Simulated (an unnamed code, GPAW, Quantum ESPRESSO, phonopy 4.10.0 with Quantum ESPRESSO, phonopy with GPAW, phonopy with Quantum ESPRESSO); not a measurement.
# BeAgBr3 (Pm-3m): frozen phonons in the unit cell

Wanted: relaxed cell and Γ modes of BeAgBr3 (Pm-3m), from more than one program.

Main program and level: Quantum ESPRESSO 7.5; DFT LDA, scalar-relativistic, plane waves, JTH PAW pseudopotentials (first level).

The structure was built from a prototype and need not be the compound's stable phase.

### 1. Set-up

It takes space group Pm-3m (No. 221, cubic). The conventional cell has a = 4.724 Å, b = 4.724 Å, c = 4.724 Å, α = 90.00°, β = 90.00°, γ = 90.00°. Nearest to Ag lie 12 Br at 3.34 Å. Nearest to Be lie 6 Br at 2.36 Å. Br has 2 Be at 2.36 Å and 4 Ag at 3.34 Å nearest. Farther neighbours and most contacts between anions are not listed.

### 2. A first look

A cheap run with smearing and empty bands tells whether the crystal has a gap, which sets the smearing width and the k meshes later on.

This step: DFT LDA, scalar-relativistic, plane waves, PAW; PAW set soft_1 (unnamed code).

Input file input.yaml:

```yaml
crystal:
  lattice:
    - [4.7236, 0.0, 0.0]
    - [0.0, 4.7236, 0.0]
    - [0.0, 0.0, 4.7236]
  atoms:
    - { symbol: Ag, position: [0.0, 0.0, 0.0] }
    - { symbol: Be, position: [0.5, 0.5, 0.5] }
    - { symbol: Br, position: [0.5, 0.5, 0.0] }
    - { symbol: Br, position: [0.5, 0.0, 0.5] }
    - { symbol: Br, position: [0.0, 0.5, 0.5] }
kpoints:
  mp_grid: { grid: [4, 4, 4] }
hamiltonian:
  xc: lda
  pseudopotentials: { kind: paw, paw: { folder: soft_1 }, xc_functional: pbe }
scf:
  occupations: { method: gaussian, width: 0.1 }
output:
  forces: true
  stress: true
  eigenvalues: true
```

Command:

```sh
$ dft run input.yaml --threads 4 --pin off --max-ram 9216MiB --backend cpu --events-out ev --progress --plain --runs-dir out
```

Numbers of over 12 decimals in the logs are rounded to 6 here.

Log:

```text
Engine: dft, aarch64-unknown-linux-gnu
Pseudopotentials: kind: paw
Pseudopotential: Ag, paw, valence charge 19, recommended cutoff 420 eV (normal), soft_1/Ag.paw
Pseudopotential: Be, paw, valence charge 2, recommended cutoff 420 eV (normal), soft_1/Be.paw
Pseudopotential: Br, paw, valence charge 7, recommended cutoff 420 eV (normal), soft_1/Br.paw
Functional definition: SPW92
  exchange = slater_x
  correlation = pw_c
Crystal: 5 atoms, lattice volume = 105.395 Å³
Basis set: ecut = 420 eV, 2103 PW (Γ)
Bands: 26, of which v1, the nominal top of the filled ones, is band 21 counted from 1 (20 counted from 0)
Symmetry: 48 space group operations
Space group: Pm-3m (ITA 221), of the structure as read, at distance tolerance 4.7e-5 Å
k-points: 10 of 64
Non-local potential: Ag, projectors of the file, l = 0: 3, l = 1: 2, l = 2: 2, l = 3: 1
Non-local potential: Be, projectors of the file, l = 0: 2, l = 1: 2, l = 2: 1
[...]
--- Forces (eV/Å), atoms counted from 1 ---
  atom   1  Ag    -0.00000000    -0.00000000    -0.00000000
  atom   2  Be     0.00000000    -0.00000000     0.00000000
  atom   3  Br    -0.00000000    -0.00000000    -0.00000000
  atom   4  Br     0.00000000    -0.00000000     0.00000000
  atom   5  Br     0.00000000     0.00000000     0.00000000
  max |Σ_I F_I| component: 2.33e-30 eV/Å
--- Stress (GPa, compression-positive) ---
        0.100068       0.000000      -0.000000
        0.000000       0.100068       0.000000
        0.000000       0.000000       0.100068
  P = ⅓ Tr σ = 0.1001 GPa (1.001 kbar)
--- Band table (eV; the first three rows and the last of 10) ---
  k-point 0: bands = [... 17 lower, 4.9972, 5.3874, 5.3874, 5.3874, 6.3433, 8.2449, 13.4670, 13.4670, ... 1 higher]
  k-point 1: bands = [... 17 lower, 4.6755, 5.1766, 5.4633, 5.4633, 7.2445, 9.6232, 12.3488, 13.6056, ... 1 higher]
  k-point 2: bands = [... 17 lower, 4.0557, 5.2957, 5.7061, 5.7061, 8.9698, 10.1251, 11.6967, 12.2427, ... 1 higher]
  k-point 9: bands = [... 17 lower, 5.2661, 6.4273, 6.4273, 6.4273, 6.8248, 10.2340, 10.2340, 10.2340, ... 1 higher]
[key lines of the parts left out:]
SCF converged after 7 iterations
Free energy (F): -15628.913511 eV
Fermi energy:    6.596340 eV
```

Run time: 0.66 s. Hardware: 4 threads of Arm Neoverse V2, shared host; peak memory 0.34 GiB.

Worked out from the results:

| Quantity | Value |
| --- | --- |
| pressure | 0.1001 GPa |
| volume per atom | 21.08 Å³ |
| gap on the k-mesh | 0 eV |

No gap opens on this mesh, so smearing is kept; the start stands at 0.10 GPa.

### 3. The level's own cell, Quantum ESPRESSO LDA

A level has its own equilibrium cell, which is sought here; levels that aren't relaxed below take the first one's cell. Plane waves with JTH PAW potentials: the basis doesn't move with the atoms and converges with the cutoff.

This step: DFT LDA, scalar-relativistic, plane waves, JTH PAW pseudopotentials (Quantum ESPRESSO 7.5).

Input file relax.py:

```python
import os
import numpy as np
from ase.io import read, write
from ase.calculators.espresso import Espresso, EspressoProfile
from ase.constraints import FixSymmetry
from ase.optimize import BFGS
from ase.filters import FrechetCellFilter

def calculator(label):
    return Espresso(profile=EspressoProfile(command='mpirun -n 4 pw.x -nk 4', pseudo_dir=os.path.abspath('pseudo')), directory=label,
                    pseudopotentials={'Ag': 'Ag.upf', 'Be': 'Be.upf', 'Br': 'Br.upf'}, kpts=(8, 8, 8),
                    input_data=dict(ecutwfc=68.0, ecutrho=340.0, occupations='smearing', smearing='fd', degauss=0.00735, conv_thr=1e-10,
                                    mixing_beta=0.7, electron_maxstep=200, tprnfor=True, tstress=True, disk_io='none'))

atoms = read('POSCAR')
atoms.set_constraint(FixSymmetry(atoms, symprec=1e-3))
atoms.calc = calculator('relax')
opt = BFGS(FrechetCellFilter(atoms), trajectory='relax.traj')
if not opt.run(fmax=0.002, steps=80):
    raise RuntimeError('relaxation not converged')
print('cell', atoms.cell.cellpar().round(4), 'volume per atom', round(atoms.get_volume() / len(atoms), 4))
```

Input file POSCAR:

```
Ag Be Br
 1.0000000000000000
     4.7236000000000002    0.0000000000000000    0.0000000000000000
     0.0000000000000000    4.7236000000000002    0.0000000000000000
     0.0000000000000000    0.0000000000000000    4.7236000000000002
 Ag  Be  Br 
   1   1   3
Direct
  0.0000000000000000  0.0000000000000000  0.0000000000000000
  0.5000000000000000  0.5000000000000000  0.5000000000000000
  0.5000000000000000  0.5000000000000000  0.0000000000000000
  0.5000000000000000  0.0000000000000000  0.5000000000000000
  0.0000000000000000  0.5000000000000000  0.5000000000000000
```

Command:

```sh
$ python relax.py
```

Log:

```text
[clock times left out]
Step          Energy          fmax
BFGS:    0   -13168.371121        0.010412
BFGS:    1   -13168.371128        0.009794
BFGS:    2   -13168.371192        0.000019
cell [ 4.726  4.726  4.726 90.    90.    90.   ] volume per atom 21.1107
```

Little changed from the start: no atom moved by 0.005 Å and no cell edge by 0.1 %.

Worked out from the results:

* volume per atom: 21.11 Å³

The cutoff is raised for this step, since the stress converges more slowly than the forces and a low one would shrink the cell.

### 4. Forces on displaced atoms, Quantum ESPRESSO LDA (own cell)

At the zone centre all cells move alike, so single atoms of the unit cell are moved, by 0.02 Å along the few directions that symmetry leaves unlike.

Input file forces.py:

```python
import os
import numpy as np
from ase.io import read, write
from ase.calculators.espresso import Espresso, EspressoProfile
from glob import glob

def calculator(label):
    return Espresso(profile=EspressoProfile(command='mpirun -n 4 pw.x -nk 4', pseudo_dir=os.path.abspath('pseudo')), directory=label,
                    pseudopotentials={'Ag': 'Ag.upf', 'Be': 'Be.upf', 'Br': 'Br.upf'}, kpts=(8, 8, 8),
                    input_data=dict(ecutwfc=50.0, ecutrho=250.0, occupations='smearing', smearing='fd', degauss=0.00735, conv_thr=1e-10,
                                    mixing_beta=0.7, electron_maxstep=200, tprnfor=True, tstress=False, disk_io='none'))

forces = []
for name in sorted(glob('POSCAR-*')):
    atoms = read(name, format='vasp')
    atoms.calc = calculator(name.replace('POSCAR', 'disp'))
    forces.append(atoms.get_forces())
    print(name, 'energy', round(atoms.get_potential_energy(), 6), 'eV  largest force', round(float(abs(forces[-1]).max()), 5), 'eV/A', flush=True)
np.save('forces.npy', np.array(forces))
```

Input file POSCAR:

```
Ag Be Br
 1.0000000000000000
     4.7259664999999993    0.0000000000000000    0.0000000000000000
     0.0000000000000000    4.7259664999999993    0.0000000000000000
     0.0000000000000000    0.0000000000000000    4.7259664999999993
 Ag  Be  Br 
   1   1   3
Direct
  0.0000000000000000  0.0000000000000000  0.0000000000000000
  0.4999999999999999  0.4999999999999999  0.4999999999999999
  0.4999999999999999  0.4999999999999999  0.0000000000000000
  0.4999999999999999  0.0000000000000000  0.4999999999999999
  0.0000000000000000  0.4999999999999999  0.4999999999999999
```

Input file displace.py:

```python
import phonopy
from phonopy.interface.calculator import read_crystal_structure, write_supercells_with_displacements

cell, info = read_crystal_structure('POSCAR', interface_mode='vasp')
ph = phonopy.Phonopy(cell, supercell_matrix=[1, 1, 1], primitive_matrix='P')
ph.generate_displacements(distance=0.02)
write_supercells_with_displacements('vasp', ph.supercell, ph.supercells_with_displacements)
ph.save('phonopy_disp.yaml')
print(len(ph.supercells_with_displacements), 'displaced supercells of', len(ph.supercell), 'atoms')
```

Command:

```sh
$ python displace.py
$ python forces.py
```

Log:

```text
POSCAR-001 energy -13168.356996 eV  largest force 0.02396 eV/A
POSCAR-002 energy -13168.357083 eV  largest force 0.03269 eV/A
POSCAR-003 energy -13168.356372 eV  largest force 0.06337 eV/A
```

The largest force components lie between 0.024 and 0.063 eV/Å. The forces are taken at 50 Ry, well under the cutoff of the relaxation, so they carry a larger basis error.

### 5. From forces to phonons, Quantum ESPRESSO LDA (own cell)

Forces over shifts give the constants, symmetry fills in the rest, and the drift of the forces is removed so that the acoustic modes vanish at Γ.

Input file phonons.py:

```python
import numpy as np
import phonopy

ph = phonopy.load('phonopy_disp.yaml', produce_fc=False, is_nac=False)
f = np.load('forces.npy')
ph.forces = f - f.mean(axis=1, keepdims=True)
ph.produce_force_constants()
ph.symmetrize_force_constants()
ph.run_qpoints([[0, 0, 0]])
print('THz', np.round(ph.qpoints.frequencies[0], 3))
ph.set_irreps([0, 0, 0], degeneracy_tolerance=0.05)
ph.show_irreps()
```

Command:

```sh
$ python phonons.py
```

Log:

```text
THz [-6.826 -6.826 -6.826 -2.597 -2.597 -2.597 -1.999 -1.999 -1.999 -0.
  0.     0.     4.471  4.471  4.471]

-------------------------------
  Irreducible representations
-------------------------------
q-point: [0. 0. 0.]
Point group: m-3m
Point group at q-point: m-3m

Original rotation matrices:

     1         2         3         4         5         6
 --------  --------  --------  --------  --------  --------
  1  0  0  -1  0  0   0 -1  0   0  1  0  -1  0  0   1  0  0
  0  1  0   0 -1  0   1  0  0  -1  0  0   0 -1  0   0  1  0
  0  0  1   0  0 -1   0  0  1   0  0 -1   0  0  1   0  0 -1

     7         8         9        10        11        12
 --------  --------  --------  --------  --------  --------
  0  1  0   0 -1  0   1  0  0  -1  0  0   0 -1  0   0  1  0
 -1  0  0   1  0  0   0 -1  0   0  1  0  -1  0  0   1  0  0
  0  0  1   0  0 -1   0  0 -1   0  0  1   0  0 -1   0  0  1

    13        14        15        16        17        18
 --------  --------  --------  --------  --------  --------
 -1  0  0   1  0  0   0  1  0   0 -1  0   0  0  1   0  0 -1
  0  1  0   0 -1  0   1  0  0  -1  0  0   1  0  0  -1  0  0
  0  0 -1   0  0  1   0  0 -1   0  0  1   0  1  0   0 -1  0

    19        20        21        22        23        24
 --------  --------  --------  --------  --------  --------
  0  0  1   0  0 -1   0  0  1   0  0 -1   0  0  1   0  0 -1
  0 -1  0   0  1  0  -1  0  0   1  0  0   0  1  0   0 -1  0
  1  0  0  -1  0  0   0 -1  0   0  1  0  -1  0  0   1  0  0

    25        26        27        28        29        30
 --------  --------  --------  --------  --------  --------
  0  0 -1   0  0  1   0  0 -1   0  0  1   0  0 -1   0  0  1
  1  0  0  -1  0  0   0 -1  0   0  1  0  -1  0  0   1  0  0
  0 -1  0   0  1  0  -1  0  0   1  0  0   0  1  0   0 -1  0

    31        32        33        34        35        36
 --------  --------  --------  --------  --------  --------
  0  0 -1   0  0  1   0  1  0   0 -1  0   1  0  0  -1  0  0
[...]
37        38        39        40        41        42
 --------  --------  --------  --------  --------  --------
[...]
43        44        45        46        47        48
 --------  --------  --------  --------  --------  --------
[...]
Transformation matrix:

 1.000  0.000  0.000
 0.000  1.000  0.000
 0.000  0.000  1.000

Rotation matrices after transformation matrix:

     E         i        C4        S4       C4^2       sgh
 --------  --------  --------  --------  --------  --------
[...]
C4        S4       C4^2       sgh       C2        sgd
 --------  --------  --------  --------  --------  --------
[...]
C4^2       sgh       C2        sgd       C3        S6
 --------  --------  --------  --------  --------  --------
[...]
C2        sgd       C3        S6        C4        S4
 --------  --------  --------  --------  --------  --------
[...]
C3        S6        C2        sgd       C3        S6
 --------  --------  --------  --------  --------  --------
[...]
C4        S4        C3        S6        C4        S4
 --------  --------  --------  --------  --------  --------
[...]
0  1  0   0 -1  0   0  0  1   0  0 -1   0  0  1   0  0 -1
  1  0  0  -1  0  0   1  0  0  -1  0  0   0 -1  0   0  1  0

    C3        S6        C2        sgd       C3        S6
 --------  --------  --------  --------  --------  --------
  0 -1  0   0  1  0  -1  0  0   1  0  0   0 -1  0   0  1  0
  0  0  1   0  0 -1   0  0  1   0  0 -1   0  0 -1   0  0  1
 -1  0  0   1  0  0   0  1  0   0 -1  0   1  0  0  -1  0  0

    C2        sgd       C3        S6        C4        S4
 --------  --------  --------  --------  --------  --------
 -1  0  0   1  0  0   0  1  0   0 -1  0   1  0  0  -1  0  0
  0  0 -1   0  0  1   0  0 -1   0  0  1   0  0 -1   0  0  1
  0 -1  0   0  1  0  -1  0  0   1  0  0   0  1  0   0 -1  0

Character table:

  1 (  -6.826): T1u
    ( 3,   0.0) ( 3, 180.0) ( 1,   0.0) ( 1, 180.0) ( 1, 180.0) ( 1,   0.0)
    ( 1,   0.0) ( 1, 180.0) ( 1, 180.0) ( 1,   0.0) ( 1, 180.0) ( 1,   0.0)
    ( 1, 180.0) ( 1,   0.0) ( 1, 180.0) ( 1,   0.0) ( 0,   0.0) ( 0,   0.0)
    ( 1, 180.0) ( 1,   0.0) ( 0,   0.0) ( 0,   0.0) ( 1,   0.0) ( 1, 180.0)
    ( 0,   0.0) ( 0,   0.0) ( 1, 180.0) ( 1,   0.0) ( 0,   0.0) ( 0,   0.0)
    ( 1,   0.0) ( 1, 180.0) ( 0,   0.0) ( 0,   0.0) ( 1,   0.0) ( 1, 180.0)
    ( 0,   0.0) ( 0,   0.0) ( 1, 180.0) ( 1,   0.0) ( 0,   0.0) ( 0,   0.0)
    ( 1, 180.0) ( 1,   0.0) ( 0,   0.0) ( 0,   0.0) ( 1,   0.0) ( 1, 180.0)

  4 (  -2.597): T2u
    ( 3,   0.0) ( 3, 180.0) ( 1, 180.0) ( 1,   0.0) ( 1, 180.0) ( 1,   0.0)
    ( 1, 180.0) ( 1,   0.0) ( 1, 180.0) ( 1,   0.0) ( 1,   0.0) ( 1, 180.0)
    ( 1, 180.0) ( 1,   0.0) ( 1,   0.0) ( 1, 180.0) ( 0,   0.0) ( 0,   0.0)
    ( 1,   0.0) ( 1, 180.0) ( 0,   0.0) ( 0,   0.0) ( 1, 180.0) ( 1,   0.0)
    ( 0,   0.0) ( 0,   0.0) ( 1,   0.0) ( 1, 180.0) ( 0,   0.0) ( 0,   0.0)
    ( 1, 180.0) ( 1,   0.0) ( 0,   0.0) ( 0,   0.0) ( 1, 180.0) ( 1,   0.0)
    ( 0,   0.0) ( 0,   0.0) ( 1,   0.0) ( 1, 180.0) ( 0,   0.0) ( 0,   0.0)
    ( 1,   0.0) ( 1, 180.0) ( 0,   0.0) ( 0,   0.0) ( 1, 180.0) ( 1,   0.0)

  7 (  -1.999): T1u
[...]
10 (  -0.000): T1u
[...]
13 (   4.471): T1u
    ( 3,   0.0) ( 3, 180.0) ( 1,   0.0) ( 1, 180.0) ( 1, 180.0) ( 1,   0.0)
    ( 1,   0.0) ( 1, 180.0) ( 1, 180.0) ( 1,   0.0) ( 1, 180.0) ( 1,   0.0)
    ( 1, 180.0) ( 1,   0.0) ( 1, 180.0) ( 1,   0.0) ( 0,   0.0) ( 0,   0.0)
    ( 1, 180.0) ( 1,   0.0) ( 0,   0.0) ( 0,   0.0) ( 1,   0.0) ( 1, 180.0)
    ( 0,   0.0) ( 0,   0.0) ( 1, 180.0) ( 1,   0.0) ( 0,   0.0) ( 0,   0.0)
    ( 1,   0.0) ( 1, 180.0) ( 0,   0.0) ( 0,   0.0) ( 1,   0.0) ( 1, 180.0)
    ( 0,   0.0) ( 0,   0.0) ( 1, 180.0) ( 1,   0.0) ( 0,   0.0) ( 0,   0.0)
    ( 1, 180.0) ( 1,   0.0) ( 0,   0.0) ( 0,   0.0) ( 1,   0.0) ( 1, 180.0)
```

Numbers from this step:

```
highest optical zone-centre mode (no LO-TO term) : 149.1 cm⁻¹
lowest optical zone-centre mode                  : -227.7 cm⁻¹
```

No LO-TO term; unit eigenvectors of the mass-weighted matrix. The modes at Γ (shares of kinetic energy by element, %) (negative means imaginary):

| mode | frequency (cm⁻¹) | symmetry | Ag % | Be % | Br % |
| --- | --- | --- | --- | --- | --- |
| 1 | -227.7 | T1u | 0 | 95 | 5 |
| 2 | -227.7 | T1u | 0 | 95 | 5 |
| 3 | -227.7 | T1u | 0 | 95 | 5 |
| 4 | -86.6 | T2u | 0 | 0 | 100 |
| 5 | -86.6 | T2u | 0 | 0 | 100 |
| 6 | -86.6 | T2u | 0 | 0 | 100 |
| 7 | -66.7 | T1u | 69 | 2 | 29 |
| 8 | -66.7 | T1u | 69 | 2 | 29 |
| 9 | -66.7 | T1u | 69 | 2 | 29 |
| 10 | 0.0 | T1u | 30 | 3 | 67 |
| 11 | 0.0 | T1u | 30 | 3 | 67 |
| 12 | 0.0 | T1u | 30 | 3 | 67 |
| 13 | 149.1 | T1u | 1 | 0 | 99 |
| 14 | 149.1 | T1u | 1 | 0 | 99 |
| 15 | 149.1 | T1u | 1 | 0 | 99 |

Displacements in mode 2 (-227.7 cm⁻¹), the largest set to 1:
```
Ag1  0.01  0.00  0.00
Be2  1.00  0.00  0.00
Br3 -0.05  0.00  0.00
Br4 -0.05  0.00  0.00
Br5 -0.03  0.00  0.00
```

Displacements in mode 6 (-86.6 cm⁻¹), the largest set to 1:
```
Ag1  0.00  0.00  0.00
Be2  0.00  0.00  0.00
Br3  1.00  0.00  0.00
Br4 -1.00  0.00  0.81
Br5  0.00  0.00 -0.81
```

The lowest optical mode at Γ is imaginary, 228i cm⁻¹.

### 6. Displaced cells, GPAW LDA szp(dzp)

Atomic orbitals (szp(dzp)) on a grid make a smaller and less complete basis than plane waves.

This step: DFT LDA, scalar-relativistic, numerical atomic orbitals (szp(dzp)), GPAW PAW setups (GPAW 26.7.0).

Input file forces.py:

```python
import os
import numpy as np
from ase.io import read, write
from gpaw import GPAW, FermiDirac
from glob import glob
from ase.parallel import parprint, world

def calculator(label):
    return GPAW(mode='lcao', basis='szp(dzp)', h=0.14, xc='LDA', kpts={'size': (8, 8, 8), 'gamma': True},
                occupations=FermiDirac(0.1), convergence={'density': 1e-7}, maxiter=200, txt=label + '.txt')

forces = []
for name in sorted(glob('POSCAR-*')):
    atoms = read(name, format='vasp')
    atoms.calc = calculator(name.replace('POSCAR', 'disp'))
    forces.append(atoms.get_forces())
    parprint(name, 'energy', round(atoms.get_potential_energy(), 6), 'eV  largest force', round(float(abs(forces[-1]).max()), 5), 'eV/A', flush=True)
if world.rank == 0:
    np.save('forces.npy', np.array(forces))
```

POSCAR is that of step 4.

displace.py is that of step 4.

Command:

```sh
$ python displace.py
$ mpirun -n 4 gpaw python forces.py
```

Log:

```text
POSCAR-001 energy -13.234259 eV  largest force 0.01852 eV/A
POSCAR-002 energy -13.234222 eV  largest force 0.01922 eV/A
POSCAR-003 energy -13.233514 eV  largest force 0.0915 eV/A
```

Numbers from this step:

```
net force left over, by displaced cell : 0.00427, 0.00145, 0.00141 eV/Å
```

The largest force components lie between 0.019 and 0.091 eV/Å. The forces don't sum to zero: up to 0.0043 eV/Å is left over, a ripple of the grid that the frequencies inherit.

[end of part 1 of 2]

[Host names and launcher messages were left out of these logs when they were recorded.]

[Logs are printed without paths, hosts, clocks, repeated set-up lines and the standing remarks that a program may print on its own settings, such as how far it seeks lower states.]

[Hosts, paths, dates, database ids (printed as entryN), source tags and the programs' standing remarks are cut or masked in the printed files.]
